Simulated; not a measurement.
# Transmission past a defect: armchair GaN nanoribbon (N = 3, H edges), Au in place of one Ga

Wanted: the relaxed defect and the transmission past it, beside the channels of the perfect wire.

Program: an electronic-structure code. Level of theory: DFT PBE, plane waves, PAW; relaxation of a wire's period, in the first sound run; inputs show where later runs differ. Results are calculated unless marked as measured.

### 1. The starting structure

The cell holds 10 atoms: 3 Ga, 3 N and 4 H. Cell: a = 12.854 Å, b = 7.000 Å, c = 5.550 Å, α = 90.0°, β = 90.0°, γ = 90.0°. Vacuum lies along a and b. The structure's axis is c.

### 2. Relaxation of atoms and period

Band widths follow the bond lengths, so the wire is relaxed first. The atoms and the third cell vector are free; the box across stays fixed as vacuum. A Fermi-Dirac smearing is set since the result may be a metal. The pressure printed is a third of the stress's trace over the whole box, vacuum included; only the stress along the axis is relaxed.

input.yaml reads:

```yaml
crystal:
  lattice:
    - [12.854, 0.0, 0.0]
    - [0.0, 7.0, 0.0]
    - [0.0, 0.0, 5.55]
  atoms:
    - { symbol: Ga, position: [0.375371003, 0.5, 0.0] }
    - { symbol: Ga, position: [0.624654805, 0.5, 0.0] }
    - { symbol: "N", position: [0.375371003, 0.5, 0.333333333] }
    - { symbol: "N", position: [0.624654805, 0.5, 0.333333333] }
    - { symbol: H, position: [0.306649522, 0.5, 0.425225225] }
    - { symbol: H, position: [0.693376285, 0.5, 0.425225225] }
    - { symbol: Ga, position: [0.500012904, 0.5, 0.5] }
    - { symbol: "N", position: [0.500012904, 0.5, 0.833333333] }
    - { symbol: H, position: [0.272288782, 0.5, 0.862162162] }
    - { symbol: H, position: [0.727737026, 0.5, 0.862162162] }
kpoints:
  mp_grid: { grid: [1, 1, 15] }
scf:
  occupations: { method: fermi_dirac, width: 0.05 }
hamiltonian:
  xc: pbe
relax:
  cell: { fix: [a, b, alpha, beta, gamma] }
  max_steps: 60
```

Started as:

```bash
$ dft run input.yaml --threads 4 --pin off --max-ram 16384MiB --backend cpu --events-out ev --progress --plain --runs-dir out
```

Numbers of over 12 decimals in the logs are rounded to 6 here.

Output:

```text
Engine: dft, aarch64-unknown-linux-gnu
Pseudopotentials: kind: paw
Pseudopotential: Ga, paw, valence charge 13, recommended cutoff 420 eV (normal), Ga.paw
Pseudopotential: N, paw, valence charge 5, recommended cutoff 420 eV (normal), N.paw
Pseudopotential: H, paw, valence charge 1, recommended cutoff 420 eV (normal), H.paw
Functional definition: PBE
  parameter kappa = 0.804
  parameter beta = 0.066725
  exchange = pbe_x(kappa = kappa, mu = beta*pi^2/3)
  correlation = pbe_c(beta = beta)
Crystal: 10 atoms, lattice volume = 499.378 Å³
Basis set: ecut = 420 eV, 9743 PW (Γ), exchange–correlation on 180×96×80 points (8 copies of the dense FFT grid, shifted against one another)
Bands: 39, of which v1, the nominal top of the filled ones, is band 29 counted from 1 (28 counted from 0)
Symmetry: 4 space group operations
Space group: Pmm2 (ITA 25), of the structure as read, at distance tolerance 7.9e-5 Å
k-points: 8 of 15 (time reversal used)
Non-local potential: Ga, projectors of the file, l = 0: 2, l = 1: 2, l = 2: 3, l = 3: 1
Non-local potential: N, projectors of the file, l = 0: 2, l = 1: 2, l = 2: 1
Non-local potential: H, projectors of the file, l = 0: 2, l = 1: 1
PAW form: soft (Blöchl's): semilocal exchange-correlation on the pseudo side does not see the compensation charge
PAW one-centre angular grid: Ga, 590 points (default); XC on 64 Gauss nodes
PAW one-centre angular grid: N, 110 points (default); XC on 64 Gauss nodes
PAW one-centre angular grid: H, 110 points (default); XC on 64 Gauss nodes
Initial density: superposition of atomic densities (neutral atoms: chi_scale 0, normalization atom), corrected by the library's trained network
Initial wavefunctions: pseudopotential atomic-orbital guess
Functional: x = pbe(κ = 0.804, μ = 0.219515), c = pbe(β = 0.066725)
SCF iter   1: F=—  HF=-12564.855835 eV  |F-HF|=—  |Δ(HF+E_count)|=         —  Δρ=1.85e-3  dr2=1.35e-2  ethr=1.77e-3  ⟨swp⟩=8.2  Hψ=1604  notcnv=0  defer=4
preconditioner: auto → Resta (q_TF=auto, 1.906 Å⁻¹)  ε∞=1.7  [insulator: Δε(μ)=3.562 eV  Ē_g=14.808 eV  σ=0.050 eV  W_gap=1.00  n_scr=60 (ndim 8)  ℏωp=12.7 eV  f_vac=0.691  D(μ)=0.00/eV (n_scr^D=0)  ε∞_Penn≈1.7  vacuum switching on, ρ_ref=1.6e-2 e/Å³]
SCF iter   2: F=—  HF=-12564.863727 eV  |F-HF|=—  |Δ(HF+E_count)|=   7.89e-3  Δρ=9.41e-4  dr2=4.41e-3  ethr=2.32e-5  ⟨swp⟩=2.1  Hψ=579  notcnv=0  defer=20
SCF iter   3: F=—  HF=-12564.865734 eV  |F-HF|=—  |Δ(HF+E_count)|=   2.01e-3  Δρ=5.14e-4  dr2=1.11e-3  ethr=7.60e-6  ⟨swp⟩=2.0  Hψ=523  notcnv=0  defer=20
SCF iter   4: F=—  HF=-12564.866502 eV  |F-HF|=—  |Δ(HF+E_count)|=   7.68e-4  Δρ=2.00e-4  dr2=1.98e-4  ethr=1.92e-6  ⟨swp⟩=2.0  Hψ=456  notcnv=0  defer=20
SCF iter   5: F=—  HF=-12564.866611 eV  |F-HF|=—  |Δ(HF+E_count)|=   1.09e-4  Δρ=4.58e-5  dr2=1.17e-5  ethr=3.42e-7  ⟨swp⟩=2.0  Hψ=484  notcnv=0  defer=20
SCF iter   6: F=—  HF=-12564.866541 eV  |F-HF|=—  |Δ(HF+E_count)|=   7.05e-5  Δρ=1.78e-5  dr2=1.38e-6  ethr=2.02e-8  ⟨swp⟩=2.9  Hψ=565  notcnv=0  defer=20
SCF iter   7: F=—  HF=-12564.866541 eV  |F-HF|=—  |Δ(HF+E_count)|=   8.67e-7  Δρ=6.63e-6  dr2=1.86e-7  ethr=2.39e-9  ⟨swp⟩=2.0  Hψ=522  notcnv=0  defer=20
SCF iter   8: F=-12564.866542 eV  HF=-12564.866542 eV  |F-HF|=3.88e-8  |Δ(HF+E_count)|=   1.32e-7  Δρ=1.98e-6  dr2=1.89e-8  ethr=1.72e-10  ⟨swp⟩=4.8  Hψ=1054  notcnv=0
SCF 1 converged in 8 iterations: F = -12564.866542 eV  dr2 = 1.89e-8
  greatest PAW one-centre occupation: 0.996 electrons in one spin orbital (limit 2), on the Ga atom at site 6 (counted from 0), in its partial waves of l = 2
relax step   1: F+E_penalty+E_count = -12564.86654166 eV  Δ(F+E_penalty+E_count) = +0.000e0 eV  max|allowed force component| = 6.385e-1 eV/Å  Δτ_max = 0.0000 Å  P = -0.002 GPa  Ω = 499.378 Å³  fix = [a, b, alpha, beta, gamma]  reactions: a -0.075, b +0.126 GPa  (8 SCF iters, dr2 threshold 1.00e-7 eV, accepted)
Crystal: 10 atoms, lattice volume = 500.686 Å³
Basis set: ecut = 420 eV, 9775 PW (Γ), exchange–correlation on 180×96×80 points (8 copies of the dense FFT grid, shifted against one another)
Initial density: handed on by an earlier stage of this run
Initial wavefunctions: those handed on with the density
iter 1 solved again at ethr=1.25e-4 eV; its pass at ethr=3.10e-3 eV (dr2=7.25e-2 eV) is discarded
SCF iter   1: F=—  HF=-12564.982160 eV  |F-HF|=—  |Δ(HF+E_count)|=         —  Δρ=4.16e-3  dr2=7.81e-2  ethr=1.25e-4  ⟨swp⟩=2.1  Hψ=1550  notcnv=0
preconditioner: auto → Resta (q_TF=auto, 1.905 Å⁻¹)  ε∞=1.7  [insulator: Δε(μ)=3.646 eV  Ē_g=14.808 eV  σ=0.050 eV  W_gap=1.00  n_scr=60 (ndim 8)  ℏωp=12.6 eV  f_vac=0.692  D(μ)=0.00/eV (n_scr^D=0)  ε∞_Penn≈1.7  vacuum switching on, ρ_ref=1.6e-2 e/Å³]
SCF iter   2: F=—  HF=-12564.961628 eV  |F-HF|=—  |Δ(HF+E_count)|=   2.05e-2  Δρ=1.94e-3  dr2=9.91e-3  ethr=1.25e-4  ⟨swp⟩=2.8  Hψ=498  notcnv=0
SCF iter   3: F=—  HF=-12564.960714 eV  |F-HF|=—  |Δ(HF+E_count)|=   9.13e-4  Δρ=9.48e-4  dr2=3.34e-3  ethr=1.71e-5  ⟨swp⟩=2.0  Hψ=544  notcnv=0
SCF iter   4: F=—  HF=-12564.960246 eV  |F-HF|=—  |Δ(HF+E_count)|=   4.68e-4  Δρ=3.34e-4  dr2=2.80e-4  ethr=5.75e-6  ⟨swp⟩=2.0  Hψ=434  notcnv=0
SCF iter   5: F=—  HF=-12564.960241 eV  |F-HF|=—  |Δ(HF+E_count)|=   4.86e-6  Δρ=1.34e-4  dr2=8.46e-5  ethr=4.83e-7  ⟨swp⟩=2.0  Hψ=540  notcnv=0
SCF iter   6: F=—  HF=-12564.960232 eV  |F-HF|=—  |Δ(HF+E_count)|=   9.12e-6  Δρ=2.51e-5  dr2=2.25e-6  ethr=1.46e-7  ⟨swp⟩=2.0  Hψ=433  notcnv=0
SCF iter   7: F=-12564.960233 eV  HF=-12564.960234 eV  |F-HF|=1.14e-7  |Δ(HF+E_count)|=   1.39e-6  Δρ=8.38e-6  dr2=2.55e-7  ethr=1.72e-9  ⟨swp⟩=5.0  Hψ=1101  notcnv=0
SCF 2 converged in 7 iterations: F = -12564.960233 eV  dr2 = 2.55e-7
relax step   2: F+E_penalty+E_count = -12564.96023347 eV  Δ(F+E_penalty+E_count) = -9.369e-2 eV  max|allowed force component| = 2.465e-1 eV/Å  Δτ_max = 0.0474 Å  P = -0.016 GPa  Ω = 500.686 Å³  energy of the carried Pulay correction = -6.694e-4 eV  fix = [a, b, alpha, beta, gamma]  reactions: a -0.058, b +0.125 GPa  (7 SCF iters, dr2 threshold 1.00e-6 eV, accepted)
Crystal: 10 atoms, lattice volume = 502.442 Å³
Basis set: ecut = 420 eV, 9835 PW (Γ), exchange–correlation on 180×96×80 points (8 copies of the dense FFT grid, shifted against one another)
iter 1 solved again at ethr=2.48e-5 eV; its pass at ethr=3.10e-3 eV (dr2=1.44e-2 eV) is discarded
SCF iter   1: F=—  HF=-12564.971390 eV  |F-HF|=—  |Δ(HF+E_count)|=         —  Δρ=1.76e-3  dr2=1.20e-2  ethr=2.48e-5  ⟨swp⟩=2.2  Hψ=1526  notcnv=0
preconditioner: auto → Resta (q_TF=auto, 1.904 Å⁻¹)  ε∞=1.7  [insulator: Δε(μ)=3.631 eV  Ē_g=14.794 eV  σ=0.050 eV  W_gap=1.00  n_scr=60 (ndim 8)  ℏωp=12.6 eV  f_vac=0.691  D(μ)=0.00/eV (n_scr^D=0)  ε∞_Penn≈1.7  vacuum switching on, ρ_ref=1.6e-2 e/Å³]
SCF iter   2: F=—  HF=-12564.968398 eV  |F-HF|=—  |Δ(HF+E_count)|=   2.99e-3  Δρ=7.41e-4  dr2=1.31e-3  ethr=2.07e-5  ⟨swp⟩=2.0  Hψ=400  notcnv=0
SCF iter   3: F=—  HF=-12564.968399 eV  |F-HF|=—  |Δ(HF+E_count)|=   1.05e-6  Δρ=3.86e-4  dr2=6.75e-4  ethr=2.27e-6  ⟨swp⟩=2.0  Hψ=544  notcnv=0
SCF iter   4: F=—  HF=-12564.968279 eV  |F-HF|=—  |Δ(HF+E_count)|=   1.20e-4  Δρ=1.35e-4  dr2=4.94e-5  ethr=1.16e-6  ⟨swp⟩=2.0  Hψ=400  notcnv=0
SCF iter   5: F=—  HF=-12564.968288 eV  |F-HF|=—  |Δ(HF+E_count)|=   8.73e-6  Δρ=4.28e-5  dr2=8.91e-6  ethr=8.52e-8  ⟨swp⟩=2.0  Hψ=492  notcnv=0
SCF iter   6: F=-12564.968288 eV  HF=-12564.968287 eV  |F-HF|=9.16e-8  |Δ(HF+E_count)|=   4.89e-7  Δρ=1.09e-5  dr2=4.31e-7  ethr=1.72e-9  ⟨swp⟩=3.1  Hψ=1191  notcnv=0
SCF 3 converged in 6 iterations: F = -12564.968288 eV  dr2 = 4.31e-7
relax step   3: F+E_penalty+E_count = -12564.96828757 eV  Δ(F+E_penalty+E_count) = -8.054e-3 eV  max|allowed force component| = 1.047e-1 eV/Å  Δτ_max = 0.0226 Å  P = +0.034 GPa  Ω = 502.442 Å³  energy of the carried Pulay correction = -1.566e-3 eV  fix = [a, b, alpha, beta, gamma]  reactions: a +0.033, b +0.123 GPa  (6 SCF iters, dr2 threshold 1.00e-6 eV, accepted)
[...]
relax step   4: F+E_penalty+E_count = -12564.96866452 eV  Δ(F+E_penalty+E_count) = -3.769e-4 eV  max|allowed force component| = 4.249e-2 eV/Å  Δτ_max = 0.0088 Å  P = +0.029 GPa  Ω = 502.891 Å³  energy of the carried Pulay correction = -1.795e-3 eV  fix = [a, b, alpha, beta, gamma]  reactions: a -0.030, b +0.122 GPa  (5 SCF iters, dr2 threshold 6.85e-7 eV, accepted)
[...]
relax step   5: F+E_penalty+E_count = -12564.96857683 eV  Δ(F+E_penalty+E_count) = +8.769e-5 eV  max|allowed force component| = 2.229e-2 eV/Å  Δτ_max = 0.0043 Å  P = +0.046 GPa  Ω = 503.425 Å³  energy of the carried Pulay correction = -2.066e-3 eV  fix = [a, b, alpha, beta, gamma]  reactions: a +0.013, b +0.122 GPa  (6 SCF iters, dr2 threshold 1.13e-7 eV, accepted)
[...]
relax step   6: F+E_penalty+E_count = -12564.96860897 eV  Δ(F+E_penalty+E_count) = -3.214e-5 eV  max|allowed force component| = 4.118e-3 eV/Å  Δτ_max = 0.0009 Å  P = +0.043 GPa  Ω = 503.392 Å³  energy of the carried Pulay correction = -2.049e-3 eV  fix = [a, b, alpha, beta, gamma]  reactions: a +0.008, b +0.122 GPa  (5 SCF iters, dr2 threshold 3.10e-8 eV, accepted)
Initial wavefunctions: pseudopotential atomic-orbital guess (no wavefunctions were taken with the density)
iter 1 solved again at ethr=2.63e-7 eV; its pass at ethr=3.10e-3 eV (dr2=1.52e-4 eV) is discarded
SCF iter   1: F=—  HF=-12564.965003 eV  |F-HF|=—  |Δ(HF+E_count)|=         —  Δρ=1.10e-4  dr2=1.81e-6  ethr=2.63e-7  ⟨swp⟩=3.1  Hψ=2492  notcnv=0
preconditioner: auto → Resta (q_TF=auto, 1.903 Å⁻¹)  ε∞=1.7  [insulator: Δε(μ)=3.640 eV  Ē_g=14.781 eV  σ=0.050 eV  W_gap=1.00  n_scr=60 (ndim 8)  ℏωp=12.6 eV  f_vac=0.691  D(μ)=0.00/eV (n_scr^D=0)  ε∞_Penn≈1.7  vacuum switching on, ρ_ref=1.6e-2 e/Å³]
SCF iter   2: F=—  HF=-12564.968839 eV  |F-HF|=—  |Δ(HF+E_count)|=   3.84e-3  Δρ=5.52e-5  dr2=5.50e-7  ethr=3.12e-9  ⟨swp⟩=2.0  Hψ=613  notcnv=0
SCF iter   3: F=—  HF=-12564.970394 eV  |F-HF|=—  |Δ(HF+E_count)|=   1.56e-3  Δρ=1.95e-5  dr2=1.64e-7  ethr=9.48e-10  ⟨swp⟩=3.0  Hψ=566  notcnv=0
SCF iter   4: F=—  HF=-12564.970722 eV  |F-HF|=—  |Δ(HF+E_count)|=   3.28e-4  Δρ=2.34e-6  dr2=2.20e-8  ethr=2.83e-10  ⟨swp⟩=3.0  Hψ=541  notcnv=0
SCF iter   5: F=—  HF=-12564.970728 eV  |F-HF|=—  |Δ(HF+E_count)|=   6.58e-6  Δρ=1.72e-6  dr2=1.79e-8  ethr=3.80e-11  ⟨swp⟩=2.6  Hψ=549  notcnv=0
SCF iter   6: F=—  HF=-12564.970729 eV  |F-HF|=—  |Δ(HF+E_count)|=   7.08e-7  Δρ=4.01e-7  dr2=8.76e-10  ethr=3.09e-11  ⟨swp⟩=2.0  Hψ=400  notcnv=0
SCF iter   7: F=-12564.970729 eV  HF=-12564.970729 eV  |F-HF|=5.36e-9  |Δ(HF+E_count)|=   1.11e-7  Δρ=1.12e-7  dr2=5.67e-11  ethr=1.00e-12  ⟨swp⟩=4.0  Hψ=1238  notcnv=0
SCF 7 converged in 7 iterations: F = -12564.970729 eV  dr2 = 5.67e-11
relax step   7: F+E_penalty+E_count = -12564.97072928 eV  Δ(F+E_penalty+E_count) = -2.120e-3 eV  max|allowed force component| = 3.496e-3 eV/Å  Δτ_max = 0.0000 Å  P = +0.048 GPa  Ω = 503.392 Å³  fix = [a, b, alpha, beta, gamma]  reactions: a +0.006, b +0.132 GPa  stress off target by 5.67e-3 GPa on what of the cell is left free  SCF on the basis re-selected at this cell (its energy is not comparable with the rows above)  (7 SCF iters)
basis re-selected at this cell: Δ(F+E_penalty+E_count) = -2.120e-3 eV, ΔP = +0.005 GPa vs the last step (what re-selecting the basis moved, of the pressure what is left beyond the Pulay correction that the steps carried, after the strain that the cell walked since its last selection, with what the two solves' SCF thresholds leave and, on support functions, any second-order correction that the steps lacked; it is no m [...]
SCF converged after 7 iterations
Free energy (F): -12564.970729 eV
Harris-Foulkes:  -12564.970729 eV  (|F-HF|=5.36e-9)
Internal energy: -12564.970729 eV  (E = F + TS)
E sigma→0 (E₀):  -12564.970729 eV
Fermi energy:    -1.508515 eV
--- Per-component energies (eV) ---
  E_band       = -733.663140
  E_kinetic    = 789.076882
  E_local      = -17993.156047  (includes V_loc(G=0)·N_el)
  E_nonlocal   = 1421.767243
  E_hartree    = 8395.229060
  E_xc         = -418.350396
  E_vxc        = -442.417915  (∫ρ·V_xc dr)
  E_paw        = -6354.387186  (= ΣΔE_a)
  E_vpaw       = -1299.385812  (= ΣTr[D̂ρ^β])
  E_aug_tail   = -0.005173  (compensation charges beyond the density's cutoff)
  E_ewald      = 1594.854888
  E_smearing   = -0.000000  (= −TS)
  E_closure    = 0.000000  (closes the sum)
  Σ components = -12564.970729   (vs F -12564.970729, Δ=0.00e0)
--- Forces (eV/Å), atoms counted from 1 ---
  atom   1  Ga    -0.00019712     0.00000000     0.00147771
  atom   2  Ga     0.00019712     0.00000000     0.00147771
  atom   3  N     -0.00241531     0.00000000    -0.00349567
  atom   4  N      0.00241531     0.00000000    -0.00349567
  atom   5  H      0.00013430     0.00000000     0.00035279
  atom   6  H     -0.00013430     0.00000000     0.00035279
  atom   7  Ga     0.00000000     0.00000000     0.00305592
  atom   8  N      0.00000000     0.00000000     0.00072580
  atom   9  H      0.00002961     0.00000000    -0.00022594
  atom  10  H     -0.00002961     0.00000000    -0.00022594
  max |Σ_I F_I| component: 4.98e-7 eV/Å
--- Stress (GPa, compression-positive) ---
        0.005556       0.000000       0.000000
        0.000000       0.131929       0.000000
        0.000000       0.000000       0.005670
  P = ⅓ Tr σ = 0.0477 GPa (0.477 kbar)
--- Relaxed structure (6 steps of the walk, 6 accepted, 1 SCFs on fresh bases) ---
  F+E_penalty+E_count = -12564.97072928 eV   max|allowed force component| = 3.496e-3 eV/Å   (the final SCF, on the basis selected at the relaxed cell)
  cell:  # Å, volume = 503.3922 Å³
    - [12.854, 0.0, 0.0]
    - [0.0, 7.0, 0.0]
    - [0.0, 0.0, 5.594614]
  atoms:
    - { symbol: Ga, position: [0.373813, 0.5, 0.00112218] }
    - { symbol: Ga, position: [0.626213, 0.5, 0.00112218] }
    - { symbol: N, position: [0.380441, 0.5, 0.328503] }
    - { symbol: N, position: [0.619585, 0.5, 0.328503] }
    - { symbol: H, position: [0.311505, 0.5, 0.418122] }
    - { symbol: H, position: [0.688521, 0.5, 0.418122] }
    - { symbol: Ga, position: [0.5000129039, 0.5, 0.509732] }
    - { symbol: N, position: [0.5000129039, 0.5, 0.840669] }
    - { symbol: H, position: [0.268342, 0.5, 0.864439] }
    - { symbol: H, position: [0.731684, 0.5, 0.864439] }
```

Elapsed: 40 s, on 4 threads of Arm Neoverse N1, shared host; peak memory 0.82 GiB; 2.5 min of CPU time.

The steps of the relaxation:

| step | energy less that of the first step (eV) | largest force component (eV/Å) | pressure (GPa) | volume (Å³) |
| --- | --- | --- | --- | --- |
| 1 | 0.0000 | 0.6385 | 0.00 | 499.38 |
| 2 | -0.0937 | 0.2465 | -0.02 | 500.69 |
| 3 | -0.1017 | 0.1047 | 0.03 | 502.44 |
| 4 | -0.1021 | 0.0425 | 0.03 | 502.89 |
| 5 | -0.1020 | 0.0223 | 0.05 | 503.43 |
| 6 | -0.1021 | 0.0041 | 0.04 | 503.39 |
| 7* | -0.1042 | 0.0035 | 0.05 | 503.39 |

Relaxation steps marked * repeat the geometry before them on a plane-wave basis chosen anew for their cell, so energy and pressure can jump there.

Forces are held to the 4 operations that the run works with; a distortion that breaks them can't arise in this run.

| cell as run | before | after | change |
| --- | --- | --- | --- |
| c (Å) | 5.550 | 5.595 | +0.8 % |

The atoms that moved most (Å, along periodic axes as changes of fractional coordinates times the final cell, across vacuum about the mean position):

| atom | dx | dy | dz | length |
| --- | --- | --- | --- | --- |
| H5 | 0.062 | 0.000 | -0.040 | 0.074 |
| H6 | -0.062 | 0.000 | -0.040 | 0.074 |
| N4 | -0.065 | 0.000 | -0.027 | 0.071 |
| N3 | 0.065 | 0.000 | -0.027 | 0.071 |
| Ga7 | 0.000 | 0.000 | 0.054 | 0.054 |
| H9 | -0.051 | 0.000 | 0.013 | 0.052 |
| H10 | 0.051 | 0.000 | 0.013 | 0.052 |
| N8 | 0.000 | 0.000 | 0.041 | 0.041 |

The relaxed structure:

```cif
data_structure
_symmetry_space_group_name_H-M 'P 1'
_symmetry_Int_Tables_number 1
_cell_length_a 12.8540
_cell_length_b 7.0000
_cell_length_c 5.5946
_cell_angle_alpha 90.000
_cell_angle_beta 90.000
_cell_angle_gamma 90.000
_cell_volume 503.39
loop_
_atom_site_label
_atom_site_type_symbol
_atom_site_fract_x
_atom_site_fract_y
_atom_site_fract_z
_atom_site_occupancy
Ga1 Ga 0.37381 0.50000 0.00112 1
Ga2 Ga 0.62621 0.50000 0.00112 1
N3 N 0.38044 0.50000 0.32850 1
N4 N 0.61958 0.50000 0.32850 1
H5 H 0.31151 0.50000 0.41812 1
H6 H 0.68852 0.50000 0.41812 1
Ga7 Ga 0.50001 0.50000 0.50973 1
N8 N 0.50001 0.50000 0.84067 1
H9 H 0.26834 0.50000 0.86444 1
H10 H 0.73168 0.50000 0.86444 1
```

This step gave:

```yaml
cell_length_along_the_wire: 5.595 Å
```

The cell's length comes to 5.595 Å with spin left out.

(Part 1 of 5 ends here.)

[Logs are printed without paths, hosts, clocks, repeated set-up lines and the standing remarks that a program may print on its own settings, such as how far it seeks lower states.]

[Hosts, paths, dates, database ids (printed as entryN), source tags and the programs' standing remarks are cut or masked in the printed files.]
